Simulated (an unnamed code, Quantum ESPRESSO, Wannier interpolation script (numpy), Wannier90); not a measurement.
# Berry curvature and Hall response of free-standing square Rh monolayer, spacing 3.069 A, part 2 of 3

Aim: the intrinsic anomalous Hall and Nernst conductivities of free-standing square Rh monolayer, spacing 3.069 A, and how far they are converged.

Quantum ESPRESSO and Wannier90; PBE, plane waves, spinors with spin–orbit coupling; Wannier interpolation.

So far. Step 2 (Self-consistent run): The run ends ferromagnetic, in the typed pattern.

### 7. Check of the interpolation

Level of this step: PBE plane-wave DFT on spinors with spin-orbit coupling, PseudoDojo norm-conserving fully relativistic potentials; Wannier interpolation (Wannier90).

Before any sum the model is held against the path.

w.win

```
(the same file with)
geninterp = true
```

Started as:

```bash
OMP_NUM_THREADS=1 postw90.x w > geninterp.out
```

Log:

```text
[excerpt: banners, tables of k-points and intermediate centres left out]
                                    SYSTEM
                                    ------
                              Lattice Vectors (Ang)
                    a_1     3.069000   0.000000   0.000000
                    a_2     0.000000   3.069000   0.000000
                    a_3     0.000000   0.000000  14.000000
                   Unit Cell Volume:     131.86265  (Ang^3)
                        Reciprocal-Space Vectors (Ang^-1)
                    b_1     2.047307   0.000000   0.000000
                    b_2     0.000000   2.047307   0.000000
                    b_3     0.000000   0.000000   0.448799
 *----------------------------------------------------------------------------*
 |   Site       Fractional Coordinate          Cartesian Coordinate (Ang)     |
 +----------------------------------------------------------------------------+
 | rh   1   0.00000   0.00000   0.50000   |    0.00000   0.00000   7.00000    |
 *----------------------------------------------------------------------------*
 *-------------------------------- POSTW90 -----------------------------------*
 |  Number of Wannier Functions               :                18             |
 |  Number of electrons per state             :                 1             |
 |  Scissor shift applied to conduction bands :             0.000             |
 |  Number of valence bands                   :       not defined             |
 |  Fermi energy (eV)                         :             0.000             |
 |  Output verbosity (1=low, 5=high)          :                 1             |
 |  Timing Level (1=low, 5=high)              :                 1             |
 |  Optimisation (0=memory, 3=speed)          :                 3             |
[... cut ...]
 *----------------------------------------------------------------------------*
 *----------------------------------------------------------------------------*
 *------------------------Generic Band Interpolation--------------------------*
 |  Compute Properties at given k-points      :                 T             |
 |  Calculate band gradients                  :                 F             |
 |  Write data into a single file             :                 T             |
 *----------------------------------------------------------------------------*
 *---------------------------------- K-MESH ----------------------------------*
 +----------------------------------------------------------------------------+
 |                    Distance to Nearest-Neighbour Shells                    |
 |                    ------------------------------------                    |
 |          Shell             Distance (Ang^-1)          Multiplicity         |
 |          -----             -----------------          ------------         |
 +----------------------------------------------------------------------------+
 | The b-vectors are chosen automatically                                     |
 | The following shells are used:                       1,  2                 |
 +----------------------------------------------------------------------------+
 |                        Shell   # Nearest-Neighbours                        |
 |                        -----   --------------------                        |
 |                          1               4                                 |
 |                          2               2                                 |
 +----------------------------------------------------------------------------+
 | Completeness relation is fully satisfied [Eq. (B1), PRB 56, 12847 (1997)]  |
 +----------------------------------------------------------------------------+
 |                  b_k Vectors (Ang^-1) and Weights (Ang^2)                  |
 |                  ----------------------------------------                  |
 |            No.         b_k(x)      b_k(y)      b_k(z)        w_b           |
 |            ---        --------------------------------     --------        |
 +----------------------------------------------------------------------------+
 |                           b_k Directions (Ang^-1)                          |
 |                           -----------------------                          |
 |            No.           x           y           z                         |
 |            ---        --------------------------------                     |
 +----------------------------------------------------------------------------+
 Reading restart information from file w.chk :
 written on   at 20:32:01 ... done
 *---------------------------------------------------------------------------*
 |                      Generic Band Interpolation routines                  |
 *---------------------------------------------------------------------------*
 |                                All done.                                  |
 *---------------------------------------------------------------------------*
 All done: postw90 exiting
```

Hardware: 1 MPI rank of Intel Xeon at 2.70GHz, shared host.

Wannier model against the run's bands. Electronic bands along the path, in eV, zero at the Fermi level; # counts the bands kept:

```csv
point,#6,#7,#8,#9,#10,#11,#12,#13
Γ,-1.07,-0.85,-0.57,-0.32,0.19,0.37,0.78,2.13
halfway,-0.93,-0.92,-0.89,-0.50,-0.06,0.34,0.37,5.41
X,-0.98,-0.84,-0.03,0.12,0.40,2.27,2.41,3.35
halfway,-0.98,-0.75,-0.46,-0.20,0.25,3.82,3.99,4.23
M,-0.73,-0.66,0.27,0.30,1.14,5.88,6.14,6.21
halfway,-0.95,-0.77,-0.49,-0.21,-0.14,0.06,0.72,7.28
Γ,-1.07,-0.85,-0.57,-0.32,0.19,0.37,0.78,2.13
```

The same for DFT:

```csv
point,#6,#7,#8,#9,#10,#11,#12,#13
Γ,-1.07,-0.85,-0.57,-0.32,0.19,0.37,0.78,2.13
X,-0.98,-0.84,-0.03,0.12,0.40,2.23,2.38,3.30
M,-0.72,-0.66,0.27,0.32,1.16,5.49,5.75,5.80
Γ,-1.07,-0.85,-0.57,-0.32,0.19,0.37,0.78,2.13
```

This step gave:

| Quantity | Value |
| --- | --- |
| miss along the path near the Fermi energy, r.m.s. | 0.0044 eV |
| miss along the path near the Fermi energy, largest | 0.0199 eV |

### 8. Hall conductivity by postw90

postw90 sums the same curvature point by point at zero temperature, here on a coarse mesh as a check of size and sign.

w.win

```
(the same file with)
berry = true
berry_task = ahc
berry_kmesh = 50 50 1
fermi_energy_min = -3.2422
fermi_energy_max = -1.2422
fermi_energy_step = 0.1
```

Started as:

```bash
OMP_NUM_THREADS=1 mpirun -n 2 postw90.x w > ahc.out
```

Log:

```text
[excerpt: banners, tables of k-points and intermediate centres left out]
                                    SYSTEM
                                    ------
                              Lattice Vectors (Ang)
                    a_1     3.069000   0.000000   0.000000
                    a_2     0.000000   3.069000   0.000000
                    a_3     0.000000   0.000000  14.000000
                   Unit Cell Volume:     131.86265  (Ang^3)
                        Reciprocal-Space Vectors (Ang^-1)
                    b_1     2.047307   0.000000   0.000000
                    b_2     0.000000   2.047307   0.000000
                    b_3     0.000000   0.000000   0.448799
 *----------------------------------------------------------------------------*
 |   Site       Fractional Coordinate          Cartesian Coordinate (Ang)     |
 +----------------------------------------------------------------------------+
 | rh   1   0.00000   0.00000   0.50000   |    0.00000   0.00000   7.00000    |
 *----------------------------------------------------------------------------*
 *-------------------------------- POSTW90 -----------------------------------*
 |  Number of Wannier Functions               :                18             |
 |  Number of electrons per state             :                 1             |
 |  Scissor shift applied to conduction bands :             0.000             |
 |  Number of valence bands                   :       not defined             |
 |  Fermi energy     :      21 steps from   -3.242 to   -1.242 eV             |
 |  Output verbosity (1=low, 5=high)          :                 1             |
 |  Timing Level (1=low, 5=high)              :                 1             |
 |  Optimisation (0=memory, 3=speed)          :                 3             |
[... cut ...]
 ==========   -33.3977    -0.2909   392.2823
 Fermi energy (ev):   -2.2422
  Points triggering refinement:    0( 0.00%)
 AHC (S/cm)       x          y          z
 ==========   -29.3531    -0.2444   442.7181
 Fermi energy (ev):   -2.1422
  Points triggering refinement:   16( 0.64%)
 AHC (S/cm)       x          y          z
 ==========   -25.0465    -0.1625   205.8920
 Fermi energy (ev):   -2.0422
  Points triggering refinement:   20( 0.80%)
 AHC (S/cm)       x          y          z
 ==========   -21.5208     0.0831   776.6147
 Fermi energy (ev):   -1.9422
  Points triggering refinement:    8( 0.32%)
 AHC (S/cm)       x          y          z
 ==========   -19.1506     0.1009   250.7736
 Fermi energy (ev):   -1.8422
  Points triggering refinement:    0( 0.00%)
 AHC (S/cm)       x          y          z
 ==========   -12.9710    -0.0070    95.8630
 Fermi energy (ev):   -1.7422
  Points triggering refinement:    0( 0.00%)
 AHC (S/cm)       x          y          z
 ==========   -13.9902    -0.0183    50.3113
 Fermi energy (ev):   -1.6422
  Points triggering refinement:    0( 0.00%)
 AHC (S/cm)       x          y          z
 ==========   -15.2592    -0.0199    42.6300
 Fermi energy (ev):   -1.5422
  Points triggering refinement:    0( 0.00%)
 AHC (S/cm)       x          y          z
 ==========   -15.6823    -0.0204    34.0485
 Fermi energy (ev):   -1.4422
  Points triggering refinement:    0( 0.00%)
 AHC (S/cm)       x          y          z
 ==========   -15.8625    -0.0185    28.1467
 Fermi energy (ev):   -1.3422
  Points triggering refinement:    0( 0.00%)
 AHC (S/cm)       x          y          z
 ==========   -15.7862    -0.0131    26.2591
 Fermi energy (ev):   -1.2422
  Points triggering refinement:    0( 0.00%)
 AHC (S/cm)       x          y          z
 ==========   -15.6291    -0.0090    21.3460
 All done: postw90 exiting
```

T = 0 K, mesh [50, 50, 1]. Table of anomalous Hall conductivity, xy by shift of the Fermi energy, zero at the Fermi energy typed for the model:

```csv
shift of the Fermi energy (eV),"anomalous Hall conductivity, xy (e²/h)"
-1.000,-2.25
-0.900,-2.93
-0.800,-1.97
-0.700,-2.90
-0.600,-1.54
-0.500,-0.6
-0.400,-0.612
-0.300,0.282
-0.200,0.716
-0.100,1.42
0.000,1.6
0.100,0.744
0.200,2.81
0.300,0.906
0.400,0.347
0.500,0.182
0.600,0.154
0.700,0.123
0.800,0.102
0.900,0.095
1.000,0.077
```

The scan is centred on the Fermi energy typed for the model. At zero temperature and on this coarse mesh it is a rough check: at zero shift it gives 1.600 against 1.308 from the script's dense sum.

(Part 2 of 3 ends here.)

[Logs and program files are shortened in this print: banners, set-up blocks, solver, clock and traceback lines can be left out without a mark of their own.]

[Logs are printed without paths, hosts, clocks, repeated set-up lines and the standing remarks that a program may print on its own settings, such as how far it seeks lower states.]

[Hosts, paths, dates, database ids (printed as entryN), source tags and the programs' standing remarks are cut or masked in the printed files.]

[Where a cell is said to come from a database of computed structures, the database is the Materials Project.]

[Lattice constants of own cells that a recipe calls measured were typed without a cited source.]

[This study's Quantum ESPRESSO runs used version 7.5.]
